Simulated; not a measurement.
# H-terminated C(111): bands and core levels

Wanted: the XPS lines and the band structure of H-terminated C(111).

Program: an electronic-structure code. Level of theory: DFT, PBE, plane-wave PAW, default files, scalar-relativistic. Results are calculated unless marked as measured.

Most raw output is cut from this account.

## Step 1: Starting point

The cell holds 32 atoms: 8 H and 24 C. Cell: a = 5.044 Å, b = 5.044 Å, c = 20.764 Å, α = 90.0°, β = 90.0°, γ = 60.0°. It derives from C. How the cell was made: terminated face; group: H; share of top atoms: 1; rest: H; oxygen in back bonds: 0; lower face: H. Regions: ad, 4 atoms (4 H); L1, 4 atoms (4 C); L2, 4 atoms (4 C); L3, 4 atoms (4 C); mid, 4 atoms (4 C); rest, 12 atoms (8 C and 4 H). Vacuum lies along c.

## Step 2: Relaxation

The cut or typed positions aren't at rest, and spectra shift with geometry, so the relaxation comes first. 12 atoms are held to stand for the bulk. A dipole correction cancels the field between unlike faces.

The input, input.yaml:

```yaml
crystal:
  lattice:
    - [5.044499777, 0.0, 0.0]
    - [2.5222498885, 4.3686649563, 0.0]
    - [0.0, 0.0, 20.7636689229]
  atoms:
    - { symbol: H, position: [0.0, 0.0, 0.662872683] }
    - { symbol: H, position: [0.5, 0.0, 0.662872683] }
    - { symbol: H, position: [0.0, 0.5, 0.662872683] }
    - { symbol: H, position: [0.5, 0.5, 0.662872683] }
    - { symbol: C, position: [0.0, 0.0, 0.613748417] }
    - { symbol: C, position: [0.5, 0.0, 0.613748417] }
    - { symbol: C, position: [0.0, 0.5, 0.613748417] }
    - { symbol: C, position: [0.5, 0.5, 0.613748417] }
[... 20 atom lines left out ...]
    - { symbol: H, position: [0.0, 0.0, 0.337127317] }
    - { symbol: H, position: [0.5, 0.0, 0.337127317] }
    - { symbol: H, position: [0.0, 0.5, 0.337127317] }
    - { symbol: H, position: [0.5, 0.5, 0.337127317] }
kpoints:
  mp_grid: { grid: [6, 6, 1] }
scf:
  occupations: { method: fermi_dirac, width: 0.02 }
  n_extra_bands: 23
hamiltonian:
  xc: pbe
  pseudopotentials: { kind: paw }
output:
  forces: true
  write_potential: true
  volumetric_format: []
efield:
  axis: 3
  dipole_correction: true
relax:
  f_tol: 0.03
  max_steps: 70
  constraints: [{ sites: [20, 21, 22, 23, 24, 25, 26, 27, 28, 29, 30, 31] }]
```

Launch:

```sh
dft run input.yaml --threads 4 --pin off --max-ram 11264MiB --backend cpu --events-out ev --progress --plain --runs-dir out
```

Elapsed: 37 s, on 4 threads of Arm Neoverse N1, shared host; peak memory 1 GiB.

Step by step:

```tsv
step	energy less that of the first step (eV)	largest force component (eV/Å)
1	0.0000	3.9234
2	-0.5031	1.1646
3	-0.5682	0.1705
4	-0.5702	0.0205
5	-0.5702	0.0206
```

The run keeps the 24 symmetry operations that it works with, so distortions that break them were not tested.

The atoms that moved most (Å):

```tsv
atom	dx	dy	dz	length
H1	0.000	0.000	0.071	0.071
H2	0.000	0.000	0.071	0.071
H3	0.000	0.000	0.071	0.071
H4	0.000	0.000	0.071	0.071
C5	0.000	0.000	-0.017	0.017
C6	0.000	0.000	-0.017	0.017
C7	0.000	0.000	-0.017	0.017
C8	0.000	0.000	-0.017	0.017
```

This step gave:

| Property | Result |
| --- | --- |
| free energy | -6148.9890 eV |
| Fermi energy | 2.879 eV |
| symmetry operations | 24 |
| gap on the k-mesh | 2.771 eV |
| ionisation potential, upper face | 3.729 eV |
| upper vacuum level less the lowest empty level (Kohn–Sham affinity) | 0.9577 eV |
| ionisation potential, lower face | 3.696 eV |

The relaxation ends 18 meV an atom lower, with a largest force component of 0.021 eV/Å on the free atoms.

## Step 3: Bands by layer

This is the main run. States are solved along the surface zone's path and weighed by where they lie along the normal, since photoemission sees the top layers. The cell holds 4 small cells, so the bands are unfolded.

The input, input.yaml:

```yaml
crystal:
  lattice:
    - [5.044499777, 0.0, 0.0]
    - [2.5222498885, 4.3686649563, 0.0]
    - [0.0, 0.0, 20.7636689229]
  atoms:
    - { symbol: H, position: [0.0, 0.0, 0.6663139771] }
    - { symbol: H, position: [0.5, 0.0, 0.6663139771] }
    - { symbol: H, position: [0.0, 0.5, 0.6663139771] }
    - { symbol: H, position: [0.5, 0.5, 0.6663139771] }
    - { symbol: C, position: [0.0, 0.0, 0.612906986] }
    - { symbol: C, position: [0.5, 0.0, 0.612906986] }
    - { symbol: C, position: [0.0, 0.5, 0.612906986] }
    - { symbol: C, position: [0.5, 0.5, 0.612906986] }
[... 20 atom lines left out ...]
    - { symbol: H, position: [0.0, 0.0, 0.337127317] }
    - { symbol: H, position: [0.5, 0.0, 0.337127317] }
    - { symbol: H, position: [0.0, 0.5, 0.337127317] }
    - { symbol: H, position: [0.5, 0.5, 0.337127317] }
kpoints:
  mp_grid: { grid: [6, 6, 1] }
scf:
  occupations: { method: fermi_dirac, width: 0.02 }
  n_extra_bands: 23
hamiltonian:
  xc: pbe
  pseudopotentials: { kind: paw }
output:
  forces: true
  write_potential: true
  volumetric_format: []
  dos:
    projected:
      site_lists:
        adsorbate: [0, 1, 2, 3]
        layer_1: [4, 5, 6, 7]
        layer_2: [8, 9, 10, 11]
        layer_3: [12, 13, 14, 15]
        middle: [16, 17, 18, 19]
        other_layers: [20, 21, 22, 23, 24, 25, 26, 27, 28, 29, 30, 31]
    de: 0.05
    e_range: [-30, 12]
    method: { smearing: { sigma: 0.12, scheme: gaussian } }
  eigenstates:
    kpoints:
      - [0.33333333, -0.33333333, 0.0]
      - [0.25, -0.375, 0.0]
      - [0.16666667, -0.41666667, 0.0]
      - [0.08333333, -0.45833333, 0.0]
      - [0.0, 0.5, 0.0]
      - [-0.08333333, 0.45833333, 0.0]
      # [... 29 more points ...]
      - [0.25, 0.5, 0.0]
      - [0.29166667, -0.41666667, 0.0]
    e_range: [-8.0, 6.0]
    unfold:
      supercell_matrix: [[2, 0, 0], [0, 2, 0], [0, 0, 1]]
      layers:
        axis: 3
        edges: [0.144483, 0.444469, 0.444569, 0.555723, 0.555823, 0.858956]
efield:
  axis: 3
  dipole_correction: true
```

It took 1.9 min on 4 threads; peak memory 1.6 GiB.

This step gave:

```yaml
zero_of_energy: valence-band maximum
share_of_occupied_states_in_no_projected_shell: 0.0037 of the occupied states in the window
ionisation_potential_upper_face: 3.728 eV
upper_vacuum_level_less_the_lowest_empty_level_kohn_sham_affinity: 0.9574 eV
```

A(k,E), total over k along the path and E. Zero: valence-band maximum.

Ten even steps from '_' (0.00 eV⁻¹) to '@' (3.38 eV⁻¹), each cell a mean:
```
________==--__------__________::==--++====..==##**::________
__________++--..--::==--::--==------..++====::..____________
____________++==..----::--::--==::..++==____________________
______________==++....--====::..::##::______________________
________________==##--......::**##..________________________
__________________..++######**--____________________________
________________________....________________________________
____________________________________________________________
____________________________________________________________
____________________________________________________________
______________________==##++..______________________________
____________________++++::==**--____________________________
________________::====++%%##==--==..________________________
____________::==--**%%@@####@@##++**::______________________
________..--::..++==****%%%%++**++--****..__________________
______..--..__--==**++--__..++======::::####++--..__________
____..--____..++++==--______::++==::----..::==++##++--______
__::--__....##--====__________..==**::::==--::....------..__
====--====@@**##**--__________::==++%%**==::--==--..--++##++
@@%%++..========++==================..::++**++==++++..__--%%
==::..==++--::--::______________....::..__::====--==##++**++
__::::----::----__________________==..----====..--==++**..__
```
Columns: k along the path (Å⁻¹) from 0 to 3.93; rows upwards: E (eV) from -6.31 to 5.99.

A(k,E), top over k along the path and E. Zero: valence-band maximum.

Values in eV⁻¹, 12 rows by 16 columns, each cell a mean:
```
0.01 0.02 0.48 0.32 0.20 0.22 0.12 0.17 0.27 0.26 0.62 0.39 0.49 0.22 0.03 0.01
0.00 0.01 0.02 0.56 0.37 0.16 0.27 0.22 0.14 0.61 0.37 0.05 0.02 0.01 0.00 0.00
0.00 0.00 0.01 0.03 0.49 0.67 0.42 0.52 0.75 0.24 0.02 0.01 0.01 0.00 0.00 0.00
0.00 0.00 0.00 0.01 0.02 0.13 0.39 0.29 0.05 0.02 0.01 0.01 0.00 0.00 0.00 0.00
0.00 0.00 0.00 0.01 0.01 0.02 0.03 0.03 0.02 0.01 0.01 0.00 0.00 0.00 0.00 0.00
0.00 0.00 0.00 0.01 0.01 0.05 0.30 0.17 0.02 0.01 0.01 0.01 0.00 0.00 0.00 0.00
0.00 0.00 0.01 0.02 0.11 0.39 0.72 0.55 0.26 0.04 0.01 0.01 0.01 0.01 0.00 0.00
0.00 0.01 0.05 0.26 0.45 0.94 1.01 1.06 0.78 0.47 0.16 0.03 0.02 0.01 0.01 0.00
0.01 0.09 0.23 0.17 0.56 0.58 0.16 0.37 0.62 0.45 0.44 0.48 0.45 0.21 0.03 0.01
0.12 0.26 0.25 0.57 0.56 0.25 0.03 0.06 0.41 0.43 0.45 0.45 0.36 0.34 0.39 0.12
0.80 0.53 0.45 0.56 0.65 0.32 0.30 0.31 0.42 0.59 0.53 0.57 0.61 0.63 0.25 0.75
0.37 0.31 0.53 0.41 0.17 0.03 0.03 0.03 0.05 0.32 0.26 0.38 0.32 0.47 0.84 0.44
```
Columns: k along the path (Å⁻¹) from 0 to 3.93; rows upwards: E (eV) from -6.31 to 5.99.

A(k,E), middle over k along the path and E. Zero: valence-band maximum.

Ten even steps from '_' (0.00 eV⁻¹) to '@' (1.49 eV⁻¹), each cell a mean:
```
__________________________________..::::__..==##++..________
________________________________________::--::..____________
______________________________________..____________________
____________________________________________________________
____________________________________________________________
____________________________________________________________
____________________________________________________________
____________________________________________________________
____________________________________________________________
____________________________________________________________
______________________--##++..______________________________
____________________++++::--++--____________________________
________________::==--......::----..________________________
____________::--::======++========++::______________________
________..--..__--::--##@@@@==--..::++**..__________________
______..--..__::----++--__..++====____::##**==--..__________
____..--____..==::--==______::--++..______::--++**++::______
__..--____..**::::++__________::::##::____________--::--..__
::--::::::**======::__________::::==##++::__________::--++--
%%++--..----::::==--::::::::::::--....--++++::::....____::%%
....__----....::::______________..__....__::==++--..::----..
__......____..::__________________--__::::::--..--====--____
```
Columns: k along the path (Å⁻¹) from 0 to 3.93; rows upwards: E (eV) from -6.31 to 5.99.

A(k,E), bottom over k along the path and E. Zero: valence-band maximum.

Ten even steps from '0' (0.00 eV⁻¹) to '9' (1.33 eV⁻¹), each cell a mean:
```
000054011200000122334135420000
000006301122112111154310000000
000000650111111101640000000000
000000055101111028300000000000
000000005831012681000000000000
000000000168887300000000000000
000000000001110000000000000000
000000000000000000000000000000
000000000000000000000000000000
000000000000000000000000000000
000000000003651000000000000000
000000000045235300000000000000
000000002445984331000000000000
000000132689569744200000000000
000002114363333652451000000000
000020034631002344225543100000
000200154410001431331134542000
012001633200000134125421022210
433338565200000145653244313465
664133354333333334113555661026
521453221000000010210122248565
022432320000000002233431134610
```
Columns: k along the path (Å⁻¹) from 0 to 3.93; rows upwards: E (eV) from -6.31 to 5.99.

Peaks of A(k,E) at the labelled points: for each region the eleven nearest the zero at most, each over 6 % of that point's highest, and the highest may be left out; weight and spread sum the levels within three half widths or 0.3 eV, so near peaks share levels. Peaks of the spectral function, the first 40 of 71 rows:

```tsv
point	weight on	E (eV)	A (1/eV)	weight near the peak	rms spread of levels (eV)
K	total	-5.45	3.424	1	0
K	total	-4.89	6.523	2	0.019
K	total	-4.59	3.796	2	0.149
K	top	-5.45	1.581	0.476	0
K	top	-4.87	1.759	0.934	0.152
K	top	-4.59	1.524	0.854	0.149
K	middle	-5.43	0.261	0.048	0
K	middle	-4.89	3.133	1.006	0.019
K	bottom	-5.45	1.583	0.476	0
K	bottom	-4.91	1.67	0.484	0.015
K	bottom	-4.57	1.482	0.422	0
Γ	total	-5.03	3.199	1	0
Γ	total	-1.99	6.611	2	0
Γ	total	-1.53	3.775	1	0
Γ	total	-1.07	6.597	2	0
Γ	total	-0.01	6.432	2	0
Γ	total	2.77	3.632	2	0.132
Γ	total	3.03	3.643	2	0.132
Γ	total	4.17	3.31	1	0
Γ	total	4.91	3.289	1	0
Γ	top	-5.03	1.154	0.361	0
Γ	top	-1.99	1.835	0.547	0
Γ	top	-1.53	1.354	0.356	0
Γ	top	-1.07	3.176	0.978	0
Γ	top	-0.01	1.489	0.457	0
Γ	top	2.77	1.499	0.845	0.132
Γ	top	3.03	1.554	0.845	0.132
Γ	top	4.17	0.437	0.125	0
Γ	top	4.91	0.818	0.249	0
Γ	middle	-5.03	0.841	0.263	0
Γ	middle	-1.99	3.591	1.109	0
Γ	middle	-1.53	1.229	0.328	0
Γ	middle	-1.07	0.45	0.107	0
Γ	middle	-0.01	2.681	0.841	0
Γ	bottom	-5.03	1.203	0.376	0
Γ	bottom	-1.99	1.182	0.343	0
Γ	bottom	-1.53	1.187	0.314	0
Γ	bottom	-1.07	2.968	0.914	0
Γ	bottom	-0.01	2.258	0.701	0
Γ	bottom	2.77	1.738	0.849	0.13
```

The DOS has structure finer than the step of the table below, so its rows give means over 1 eV, whole bins alone (the curve runs from -22.3 to 7.92 eV). Peaks (eV: height): total -6.1: 15.7, -4.8: 15.0, -4.3: 15.1, 7.5: 17.4; C 2p -6.1: 13.8, -4.8: 13.1, -4.3: 12.6, -2.9: 9.67; C 2s -15.9: 3.53, -15.6: 4.19, -14.6: 5.61, -11.0: 3.45; H 1s -4.4: 2.28, 4.9: 1.70, 6.1: 1.35, 7.7: 1.41.

The DOS by E, zero at the valence-band maximum; means over each step; values in states/eV/cell:

```tsv
E (eV)	total	C 2p	C 2s	H 1s
-21	0.0298	0.00290	0.0256	0.00106
-20	1.04	0.198	0.802	0.0284
-19	1.60	0.464	1.08	0.0496
-18	2.57	0.864	1.61	0.0824
-17	2.90	1.07	1.73	0.0843
-16	4.41	1.63	2.60	0.145
-15	4.17	1.58	2.44	0.131
-14	3.43	1.33	1.95	0.131
-13	3.15	1.35	1.62	0.167
-12	4.11	2.48	1.39	0.208
-11	5.79	3.71	1.72	0.302
-10	4.71	2.93	1.48	0.265
-9	3.01	1.97	0.773	0.238
-8	8.30	6.33	1.13	0.771
-7	6.81	5.55	0.706	0.523
-6	9.69	8.42	0.610	0.626
-5	11.0	9.11	0.616	1.19
-4	10.1	8.86	0.335	0.885
-3	8.43	7.84	0.168	0.400
-2	5.96	5.35	0.110	0.484
-1	2.40	2.22	0.0519	0.114
0	0.448	0.446	2.8e-4	2.7e-5
1	0	0	0	0
2	1.9e-4	2.2e-5	6.3e-6	5.2e-5
3	1.51	0.180	0.0624	0.319
4	2.91	0.362	0.188	0.616
5	4.98	0.836	0.577	0.825
6	9.23	2.52	1.52	0.984
7	11.8	4.56	1.51	0.711
```

This run's widths, added to any smearing of the DOS itself: Gaussian 0.3 eV, Lorentzian 0.2 eV plus 0.05 an eV of depth. Intensity against binding energy, zero at the valence-band maximum; values in % of the maximum within 13 eV:

```tsv
binding energy (eV)	21.2 eV	100 eV	600 eV	1486.7 eV	8047.8 eV
-1	1.60	1.88	1.64	1.36	1.18
0	6.80	6.77	4.17	2.74	1.79
1	21.4	20.8	12.3	7.80	4.84
2	51.6	49.3	27.7	17.0	10.0
3	73.2	70.7	39.8	24.4	14.4
4	82.8	82.0	51.5	35.1	24.4
5	89.7	92.5	67.9	51.6	41.0
6	82.2	87.7	67.4	52.6	42.9
7	56.0	64.5	59.5	50.8	45.1
8	57.3	71.2	76.0	68.7	63.9
9	29.0	44.8	61.4	59.7	58.7
10	30.4	55.5	85.4	85.4	85.4
11	26.6	63.3	98.5	98.6	98.7
12	-	46.9	77.5	78.6	79.3
13	-	45.0	86.4	90.1	92.5
14	-	49.5	100	106	109
15	-	54.0	112	118	122
16	-	52.6	110	116	120
17	-	41.4	86.8	91.7	94.9
18	-	33.8	71.8	76.0	78.8
19	-	25.5	55.5	58.9	61.1
20	-	16.5	36.9	39.3	40.9
21	-	6.70	14.8	15.7	16.3
22	-	3.10	6.54	6.92	7.16
```

Maxima picked by a test of local sharpness, so broad peaks and shoulders can be missing; peaks within 0.45 eV of a curve's cut are left out. Valence peaks, by row:

```tsv
photon energy (eV)	binding energy (eV)	height (% of the maximum within 13 eV)	main shell	its share (%)
21.2	10.36	32.88	C 2p	85.65
21.2	7.408	60.01	C 2p	90.41
21.2	5.958	82.81	C 2p	92.81
21.2	4.508	100	C 2p	89.23
21.2	3.008	73.31	C 2p	95.19
100	15.66	54.93	C 2s	76.95
100	14.61	58.96	C 2s	75.82
100	10.81	64.6	C 2s	51.79
100	7.908	71.75	C 2p	68.91
100	5.958	88.4	C 2p	82.64
100	4.658	100	C 2p	84.19
100	3.008	70.78	C 2p	92.75
600	15.71	114.4	C 2s	95.12
600	14.61	121.3	C 2s	94.81
600	10.86	100	C 2s	86.28
600	9.008	61.55	C 2s	81.86
600	8.008	76.13	C 2s	71.04
600	5.958	68.07	C 2s	51.75
600	4.758	71.15	C 2p	51.72
1487	15.71	120.8	C 2s	97.91
1487	14.61	127.9	C 2s	97.77
1487	10.86	100	C 2s	93.79
1487	9.058	59.97	C 2s	91.74
1487	8.058	68.87	C 2s	85.72
1487	5.908	53.18	C 2s	72.18
1487	4.808	53.54	C 2s	68.12
8048	15.71	124.9	C 2s	99.58
8048	14.61	132.2	C 2s	99.55
8048	10.86	100	C 2s	98.71
8048	9.058	59.05	C 2s	98.25
8048	8.058	64.27	C 2s	96.78
8048	5.908	43.48	C 2s	92.96
8048	4.858	42.19	C 2s	91.56
8048	2.708	14.8	C 2s	82.57
```

(Part 1 of 2 ends here.)

[Logs are printed without paths, hosts, clocks, repeated set-up lines and the standing remarks that a program may print on its own settings, such as how far it seeks lower states.]

[Hosts, paths, dates, database ids (printed as entryN), source tags and the programs' standing remarks are cut or masked in the printed files.]

[Maps of the electrostatic potential energy from the program leave out the sawtooth potential of an applied field or a dipole correction, so their vacuum need not be flat; work functions include it.]
